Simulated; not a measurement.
# CuPt in the L11 ordering: electron–phonon coupling and resistivity, part 2 of 4

Each step names its level of theory.

So far. Step 2 (Relaxation): The largest force is now zero by symmetry and the largest stress component 0.0099 GPa. Step 3 (Tight relaxation): The largest force is now zero by symmetry and the largest stress component 0.0056 GPa, small enough for phonons. The relaxed cell has a = 2.692, c = 12.801 Å (conventional setting).

The structure was built from a prototype and need not be the compound's stable phase.

## (4) Phonons: q 2×2×2, k 8×8×8

Level of this step: DFT PBEsol, scalar-relativistic, plane waves, PAW.

Couplings are defined for a stable lattice alone, so phonons come first.

The input, input.yaml:

```yaml
crystal:
  lattice:
    - [3.7326418474, 1.8289285935, 1.8289285935]
    - [1.8289285935, 3.7326418474, 1.8289285935]
    - [1.8289285935, 1.8289285935, 3.7326418474]
  atoms:
    - { symbol: Cu, position: [0.0, 0.0, 0.0] }
    - { symbol: Pt, position: [0.5, 0.5, 0.5] }
kpoints:
  mp_grid: { grid: [8, 8, 8] }
hamiltonian:
  xc: pbesol
scf:
  occupations: { method: methfessel_paxton, width: 0.2 }
output:
  eigenvalues: true
phonons:
  method: dfpt
  qmesh: [2, 2, 2]
  temperatures: { t_max: 1000, t_step: 50 }
  qpath:
    path:
      - [[0.0, 0.0, 0.0], [0.5, 0.5, 0.5], [0.81121592, 0.18878408, 0.5]]
      - [[0.5, -0.18878408, 0.18878408], [0.5, 0.0, 0.0], [0.0, 0.0, 0.0], [0.34439204, -0.34439204, 0.0]]
      - [[0.65560796, 0.0, 0.34439204], [0.5, 0.0, 0.5], [0.0, 0.0, 0.0]]
    npoints: 10
```

The run is started by

```
dft run input.yaml --threads 4 --pin off --max-ram 8192MiB --backend cpu --events-out ev --progress --plain --runs-dir out
```

Numbers of over 12 decimals in the logs are rounded to 6 here.

What it wrote:

```text
[...]
Crystal: 2 atoms, lattice volume = 26.784 Å³
Basis set: ecut = 420 eV, 537 PW (Γ), exchange–correlation on 64×64×64 points (8 copies of the dense FFT grid, shifted against one another)
Bands: 23, of which v1, the nominal top of the filled ones, is band 19 counted from 1 (18 counted from 0)
Symmetry: 12 space group operations
k-points: 65 of 512
[...]
SCF iter   1: F=—  HF=-18972.874939 eV  |F-HF|=—  |Δ(HF+E_count)|=         —  Δρ=1.49e-2  dr2=3.52e-2  ethr=1.77e-3  ⟨swp⟩=4.8  Hψ=5536  notcnv=0
[...]
SCF iter  10: F=-18972.866266 eV  HF=-18972.866266 eV  |F-HF|=0.00e0  |Δ(HF+E_count)|=  5.09e-11  S|Δr|=    0.00e0  Δρ=2.00e-7  dr2=8.17e-12  ethr=1.00e-12  ⟨swp⟩=5.2  Hψ=7388  notcnv=0
SCF 1 converged in 10 iterations: F = -18972.866266 eV  dr2 = 8.17e-12
[...]
phonons: the bands overlap, so this run is a metal and interpolates without the dipole-dipole term. If the crystal is really an insulator or semiconductor, its LO-TO splitting is missing
NSCF: frozen V_eff on 65 k-points
[...]
DFPT response loops at q = (0, 0, 0) (fractional): preconditioner auto → Kerker (q_TF=auto, 2.879 Å⁻¹) (partly filled bands, converged f_vac=0.000); β = 1.00, the filter's whole step (`scf.mixing.beta` (0.50) is not read by the response loops under this deck's `scf.mixing.preconditioner`; to damp them name `kerker` or `kerker_dos`, under which they read `scf.mixing.beta`, and type it under 1.00, their step now; both keys bind the ground state too); Broyden in place of MSR1
[...]
SCF converged after 10 iterations
Stability not checked: this state was not tested for a lower state beside it, because cold or Methfessel-Paxton smearing, or corrected tetrahedra, fill the levels in a way that the test cannot read (fill_not_monotonic; see scf.lower_state_search)
Free energy (F): -18972.866266 eV
[...]
Internal energy: -18972.859815 eV  (E = F + TS)
E sigma→0 (E₀):  -18972.864653 eV
Entropy (-TS):   -0.006451 eV (-3.225 meV/atom)
Fermi energy:    20.207899 eV
[...]
--- Band table (eV; the first three rows and the last of 65) ---
  k-point 0: bands = [... 15 lower, 18.4890, 18.4890, 19.9109, 19.9364, 19.9364, 26.0065, 35.6781, 38.7837]
  k-point 1: bands = [... 15 lower, 18.1363, 18.3976, 18.5545, 19.7742, 22.1281, 26.1813, 35.6903, 36.9879]
  k-point 2: bands = [... 15 lower, 18.0193, 18.3681, 18.9551, 19.3869, 23.9382, 27.2557, 31.1959, 35.9102]
  k-point 64: bands = [... 15 lower, 17.8211, 18.3493, 18.3493, 19.2767, 19.2767, 32.4648, 35.8082, 36.1088]
--- Phonons (Γ-DFPT): 2 representative perturbations + reference (Σ response iterations 6) ---
  ASR residual: 1.326e-4 → 0.000e0 eV/Å²; symmetrization residual: 1.422e-5 eV/Å²
  ASR residual per site (eV/Å²): 7.12e-5 1.33e-4
  Γ frequencies (cm⁻¹): 0.00 0.00 0.00 114.30 114.30 240.93
--- Phonons (arbitrary-q DFPT): 4 irreducible q on the 2×2×2 mesh ---
  q = [0.0000, 0.0000, 0.0000] (star 1, of the zone-centre solve; hermiticity 5.75e-6, symmetrization 1.13e-12): -0.00 0.00 0.00 114.30 114.30 240.93
  q = [0.0000, 0.0000, -0.5000] (star 3, 4 solved perturbations in 820 linear systems a pass and spin channel, the states on 260 of 512 k-point pairs; hermiticity 2.57e-7, symmetrization 1.32e-7): 110.63 132.89 133.36 175.35 188.53 212.36
[...]
q = [-0.5000, -0.5000, -0.5000] (star 1, 2 solved perturbations on 150 of 512 k-point pairs; hermiticity 1.57e-8, symmetrization 5.05e-9): 54.30 54.30 102.87 102.87 124.75 220.12
  sum rule: each row above includes the acoustic sum rule's correction from the zone centre's row sums; it moved no ω² by more than (0.75 cm⁻¹)²
  mesh force constants: q→R imaginary residual 1.44e-17; ASR residual 1.326e-4 → 0.000e0 eV/Å²; symmetrization residual 3.553e-15 eV/Å²
  interpolated dispersion: 73 rows × 6 modes
  density of states and harmonic sums: on the 28×28×28 q-mesh, interpolated from the force constants of a 2×2×2 supercell (no non-analytic term)
  largest difference from the sums on the solved wave vectors: F 7.11e-2 eV, S 1.03e-4 and C_V 3.23e-5 eV/K
  zero-point energy: 0.053870 eV/cell   skipped modes (ω ≤ 0): 3   left out of the sums: 2.28e-5 of the cell's modes: C_V's classical limit lies that fraction below 3 k_B per atom; for a crystal, a wire or a layer, F and S can be off by more, and a phonons.interpolated_qmesh denser along its periods is the remedy for the sampling
```

Wall time 62 s (4 threads of Arm Neoverse V1, shared host); peak memory 0.79 GiB.

In the SCF lines HF is the Harris–Foulkes energy and dr2 the Hartree energy of the density residual, in eV; the loop may stop once dr2 is under the threshold and the program's other checks hold. Hψ counts applications of the Hamiltonian.

Numbers from this step:

```
zero point energy                                                              : 0.05387 eV/cell
share of imaginary modes in the plain interpolation between solved wavevectors : 0
highest frequency, solved or plainly interpolated                              : 240.9 cm⁻¹
Debye temperature (second moment)                                              : 284 K
```

Solved on the 2×2×2 mesh alone; all other wavevectors are interpolated. The phonon branches at the labelled points (cm⁻¹):

```tsv
point	branch 1	branch 2	branch 3	branch 4	branch 5	branch 6
Γ	0	0	0	114	114	241
halfway	36	36	83	110	110	233
T	54	54	103	103	125	220
halfway	87	110	113	139	168	222
H2	87	144	162	166	185	224
jump to H0	87	144	162	166	185	224
halfway	96	143	154	172	185	216
L	111	133	133	175	188	212
halfway	73	90	127	127	154	229
Γ	0	0	0	114	114	241
halfway	67	109	139	145	157	226
S0	88	149	152	177	180	224
jump to S2	88	149	152	177	180	224
halfway	81	121	152	162	193	231
F	77	105	152	153	198	234
halfway	63	77	134	136	150	230
Γ	0	0	0	114	114	241
```

The phonon branches as a text plot (rows in cm⁻¹; labels by their first letter):

```
    236 |***                       ********          ****    ****
    226 |   **    *******        **        ***    ***    ****
    216 |     ****       ********             ****
    206 |
    196 |                                           ******
    186 |           ************                 * *      *
    176 |          *       **** *             *****
    166 |         *  ******    * *           ****  **      *
    156 |        *  * *   *     * *         **** *********
    146 |          * * *****     * *       ***  ***      ****
    136 |       * * ***    ******   *     *** **   *       ***
    125 |    *** * **         ** *** *   *** *      *        ***
    115 |**       **            *   ******           *       * **
    105 |  ********         **** * *        *         ****
     95 |                ***    *         *               *   *
     85 |  *     ********        ** *      *  *******      *
     75 |       *                 **         *       ****** *
     65 |      **                        ** *              *** *
     55 | *  ***                   ***     *                 **
     45 |   *                       *    **                   *
     35 |  *                         *  *                      **
     25 | *                           * **                     *
     15 |*                            * *                       *
      5 |*                             *
         Γ    T       H|H    L         Γ         S|S   F        Γ
```

Lowest modes at the softest wavevector of the mesh. Modes at q = (0.500, 0.500, 0.500), with each element's share of the kinetic energy:

```tsv
mode	frequency (cm⁻¹)	Cu %	Pt %
1	54.3	0	100
2	54.3	0	100
3	102.9	100	0
4	102.9	100	0
5	124.7	0	100
6	220.1	100	0
```

Displacements in mode 2 (54.3 cm⁻¹), the largest set to 1, in the home cell (x, y, z of the real part, then of the imaginary part):
```
Cu1  0.00  0.00  0.00  0.00  0.00  0.00
Pt2 -1.00  0.35  0.64 -0.02  0.09 -0.08
```

Displacements in mode 4 (102.9 cm⁻¹), the largest set to 1, in the home cell:
```
Cu1  1.00 -0.50 -0.50
Pt2  0.00  0.00  0.00
```

Among the solved wavevectors the lowest mode, translations apart, is 54.3 cm⁻¹, so these are real on this k mesh.

## (5) Electron–phonon run: q 2×2×2, k 8×8×8, scattering 12×12×12

The cheapest meshes give a first estimate and the cost of a run.

input.yaml: that of step 4 with these lines changed.

```diff
@@ -26 +26,5 @@
     npoints: 10
+  electrical_resistivity:
+    mesh: [12, 12, 12]
+    temperatures: [20.0, 50.0, 77.0, 100.0, 150.0, 200.0, 300.0, 400.0, 600.0, 800.0]
+  electron_occupations: "off"
```

What it wrote:

```text
[...]
Crystal: 2 atoms, lattice volume = 26.784 Å³
Basis set: ecut = 420 eV, 537 PW (Γ), exchange–correlation on 64×64×64 points (8 copies of the dense FFT grid, shifted against one another)
Bands: 23, of which v1, the nominal top of the filled ones, is band 19 counted from 1 (18 counted from 0)
Symmetry: 12 space group operations
k-points: 65 of 512
[...]
SCF iter   1: F=—  HF=-18972.874939 eV  |F-HF|=—  |Δ(HF+E_count)|=         —  Δρ=1.49e-2  dr2=3.52e-2  ethr=1.77e-3  ⟨swp⟩=4.8  Hψ=5536  notcnv=0
[...]
SCF iter  10: F=-18972.866266 eV  HF=-18972.866266 eV  |F-HF|=0.00e0  |Δ(HF+E_count)|=  5.09e-11  S|Δr|=    0.00e0  Δρ=2.00e-7  dr2=8.17e-12  ethr=1.00e-12  ⟨swp⟩=5.2  Hψ=7388  notcnv=0
SCF 1 converged in 10 iterations: F = -18972.866266 eV  dr2 = 8.17e-12
[...]
SCF iter   1: F=—  HF=-18972.874939 eV  |F-HF|=—  |Δ(HF+E_count)|=         —  Δρ=1.49e-2  dr2=3.52e-2  ethr=1.77e-3  ⟨swp⟩=4.8  Hψ=5536  notcnv=0
[...]
SCF iter  10: F=-18972.866266 eV  HF=-18972.866266 eV  |F-HF|=0.00e0  |Δ(HF+E_count)|=  5.09e-11  S|Δr|=    0.00e0  Δρ=2.00e-7  dr2=8.17e-12  ethr=1.00e-12  ⟨swp⟩=2.0  Hψ=4408  notcnv=0
SCF 2 converged in 10 iterations: F = -18972.866266 eV  dr2 = 8.17e-12
[...]
SCF converged after 10 iterations
[...]
Free energy (F): -18972.866266 eV
[...]
Internal energy: -18972.859815 eV  (E = F + TS)
E sigma→0 (E₀):  -18972.864653 eV
Entropy (-TS):   -0.006451 eV (-3.225 meV/atom)
Fermi energy:    20.207899 eV
[...]
--- Band table (eV; the first three rows and the last of 65) ---
  k-point 0: bands = [... 15 lower, 18.4890, 18.4890, 19.9109, 19.9364, 19.9364, 26.0065, 35.6781, 38.7837]
  k-point 1: bands = [... 15 lower, 18.1363, 18.3976, 18.5545, 19.7742, 22.1281, 26.1813, 35.6903, 36.9879]
  k-point 2: bands = [... 15 lower, 18.0193, 18.3681, 18.9551, 19.3869, 23.9382, 27.2557, 31.1959, 35.9102]
  k-point 64: bands = [... 15 lower, 17.8211, 18.3493, 18.3493, 19.2767, 19.2767, 32.4648, 35.8082, 36.1088]
[...]
ASR residual: 1.373e-4 → 0.000e0 eV/Å²; symmetrization residual: 3.545e-7 eV/Å²
  ASR residual per site (eV/Å²): 3.07e-5 1.37e-4
  Γ frequencies (cm⁻¹): 0.00 0.00 0.00 114.30 114.30 240.93
--- Phonons (arbitrary-q DFPT): 4 irreducible q on the 2×2×2 mesh ---
[...]
interpolated dispersion: 73 rows × 6 modes
[...]
--- Electrical resistivity: potentials and phonons of a 2×2×2 supercell ---
  scattering by harmonic phonons alone, with no dipole-dipole term; scattering by other electrons, impurities, surfaces and spin disorder is left out, and so is spin–orbit coupling
  the resistivity is that of a variational response, whose dependence on the energy is improved iteratively
  at the Fermi level of each mesh (of a tensor a third of its trace):
           mesh   spin    states/(eV spin)  plasma energy (eV)         λ      λ_tr    ħω_log (meV)
       12×12×12                     0.3741              6.6833    0.1523    0.1558          15.015
          6×6×6                     0.3662              5.8411    0.1494    0.1806          15.566
          3×3×3                     0.6834              6.1004    0.3186    0.4637          15.848
  resistivity on the deck's mesh, µΩ·cm:
     T (K)       trace/3  mesh converged            xx            yy            zz    lowest order   relaxation time
     20.00     6.3771e-3              no     6.3771e-3     6.3771e-3     6.3771e-3       1.3018e-2         7.3353e-3
     50.00     2.1531e-1              no     2.1531e-1     2.1531e-1     2.1531e-1       2.8195e-1         2.1348e-1
     77.00     5.9846e-1              no     5.9846e-1     5.9846e-1     5.9846e-1       6.9506e-1         5.8451e-1
    100.00     9.5846e-1              no     9.5846e-1     9.5846e-1     9.5845e-1        1.0694e0         9.3521e-1
    150.00      1.7202e0              no      1.7202e0      1.7202e0      1.7202e0        1.8676e0          1.6815e0
    200.00      2.4443e0              no      2.4443e0      2.4443e0      2.4443e0        2.6374e0          2.3921e0
    300.00      3.8399e0              no      3.8399e0      3.8399e0      3.8399e0        4.1348e0          3.7610e0
    400.00      5.2141e0              no      5.2141e0      5.2141e0      5.2141e0        5.6170e0          5.1074e0
    600.00      7.9744e0              no      7.9744e0      7.9744e0      7.9744e0        8.6213e0          7.8073e0
    800.00      1.0776e1              no      1.0776e1      1.0776e1      1.0776e1        1.1733e1          1.0541e1
  mean free path at 20 K (of a tensor a third of its trace): 20451 nm by what each carries, 15300 by the Fermi surface alone
[...]
Hall coefficient in a weak field at 50 K (a third of the trace): 2.840e-11 m³/C (as a tensor it moves by 27.1 % between the two finest meshes); by each state's relaxation time: 2.030e-11 m³/C; by a constant relaxation time: (none: it, or that of a finer mesh, parts from a neighbouring mesh's by over half of the finer one's)
[...]
the resistivity times a path that all electrons share, by the Fermi surface of the deck's mesh alone (a third of the trace): 9.577e-16 Ω·m²
  not converged in the mesh (λ; λ_tr; the resistivity at 20 K by 40.02 %; the resistivity at 50 K by 51.51 %; the resistivity at 77 K by 59.40 %; the resistivity at 100 K by 63.49 %; the resistivity at 150 K by 66.81 %; the resistivity at 200 K by 67.70 %; the resistivity at 300 K by 68.06 %; the resistivity at 400 K by 67.95 %; the resistivity at 600 K by 67.07 %; the resistivity at 800 K by 65.38 %): between neighb [...]
  vibrations of 8 cells: unjudged by the run; compare a larger repeat
  the changes of the potential over all sites missed a rigid shift's by 0.00 % (the site terms' by 0.05 %)
  between the force constants' wavevectors the phonons are obtained by Fourier interpolation alone: phonons.electron_occupations is off
```

Run time: 2.5 min. Hardware: 4 threads; peak memory 0.9 GiB.

This step gave:

* resistivity at 300 K: 3.84 μΩ cm, mean of the axes
* coupling constant λ: 0.1523
* density of states at the Fermi level: 0.3741 states/eV a spin and cell
* log mean phonon energy ħω_log: 15.01 meV
* transport coupling constant λ_tr: 0.1558, 0.1558, 0.1558 (xx, yy, zz)
* Drude plasma energy: 6.683, 6.683, 6.683 eV (xx, yy, zz)
* resistivity times mean free path: 9.577, 9.577, 9.577 × 10⁻¹⁶ Ω m² (xx, yy, zz)
* second-moment phonon energy ħω₂: 16.81 meV, from the broadened α²F curve
* coupling λ by branch: 0.037, 0.0329, 0.0271, 0.0271, 0.022, 0.00622 (branches by rank of frequency)

The Eliashberg function α²F by phonon energy; read off at these points:

```tsv
phonon energy (meV)	α²F	α²F tr
1.50	0	0
2.00	1.0e-4	6.9e-6
2.50	2.2e-4	1.0e-4
3.00	4.4e-4	2.0e-4
3.50	9.0e-4	4.5e-4
4.00	0.00133	7.3e-4
4.50	0.00183	0.00106
5.00	0.00247	0.00149
5.50	0.00343	0.00223
6.00	0.00453	0.00311
6.50	0.00598	0.00435
7.00	0.00815	0.00625
7.50	0.0108	0.00883
8.00	0.0135	0.0116
8.50	0.0175	0.0159
9.00	0.0259	0.0260
9.50	0.0402	0.0467
10.00	0.0569	0.0689
10.50	0.0836	0.102
10.85	0.107	0.129
11.00	0.0864	0.102
11.50	0.0441	0.0499
12.00	0.0318	0.0339
12.50	0.0327	0.0327
13.00	0.0336	0.0323
13.50	0.0380	0.0357
14.00	0.0418	0.0413
14.50	0.0488	0.0486
15.00	0.0554	0.0560
15.50	0.0637	0.0651
16.00	0.0738	0.0742
16.50	0.0827	0.0828
17.00	0.0968	0.0963
17.50	0.113	0.111
18.00	0.124	0.120
18.09	0.125	0.121
18.50	0.114	0.110
18.79	0.149	0.140
19.00	0.128	0.124
19.50	0.111	0.115
20.00	0.0994	0.106
20.50	0.102	0.109
20.65	0.109	0.114
21.00	0.101	0.104
21.50	0.0743	0.0773
22.00	0.0444	0.0461
22.50	0.128	0.118
23.00	0.0879	0.0903
23.50	0.0160	0.0196
24.00	0.00612	0.00788
24.50	6.2e-4	8.3e-4
25.00	0	0
25.50	0	0
26.00	0	0
26.50	0.00269	0.00332
27.00	0.0183	0.0186
27.50	0.0532	0.0535
28.00	0.0596	0.0589
28.50	0.0300	0.0294
29.00	0.00647	0.00623
29.50	0.00182	0.00172
```

The crystal's axes are tilted against x, y and z, so components by x, y and z mix them. By its own test the run is not converged in the mesh. λ = 0.152 and 3.84 μΩ cm at 300 K. The run's own test puts 68 % between its two finest meshes on the component of the resistivity at 300 K that moves most, so it is not converged.

(Continued in part 3 of 4.)

[Logs are printed without paths, hosts, clocks, repeated set-up lines and the standing remarks that a program may print on its own settings, such as how far it seeks lower states.]

[Hosts, paths, dates, database ids (printed as entryN), source tags and the programs' standing remarks are cut or masked in the printed files.]
